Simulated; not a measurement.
The electronic bands computed for Ag wire along [110], 4 atoms a period.

Level of theory: DFT PBE, plane waves, PAW; channels and complex bands of a perfect wire. Run with cutoff 420 eV, 1×1×29 k-mesh, smearing width 0.05 eV. The program's warnings: xc potential rough in thin density.

Electronic bands along the path, in eV, zero at the Fermi level:

```
  point  band 35  band 36  band 37  band 38  band 39  band 40  band 41  band 42
      Γ    -2.99    -2.86    -2.82    -2.14    -0.89     0.04     1.30     1.63
halfway    -3.18    -3.07    -3.00    -0.99     0.35     1.30     3.00     3.24
      Z    -2.64    -2.64     1.16     1.16     2.96     2.96     4.27     4.27
```

Describe the result.

An even count of 76 valence electrons could fill 38 bands, but bands overlap in energy here, so the system is a metal. Of the bands kept, 3 cross the Fermi level on this path.

Cost of the run (SCF, transmission, bands and DOS, PBE, Ag, 4 atoms, k-mesh 1×1×29, cutoff 420 eV): 68 s of wall time on 8 threads of Arm Neoverse V2, shared host.

[Logs are printed without paths, hosts, clocks, repeated set-up lines and the standing remarks that a program may print on its own settings, such as how far it seeks lower states.]

[Hosts, paths, dates, database ids (printed as entryN), source tags and the programs' standing remarks are cut or masked in the printed files.]
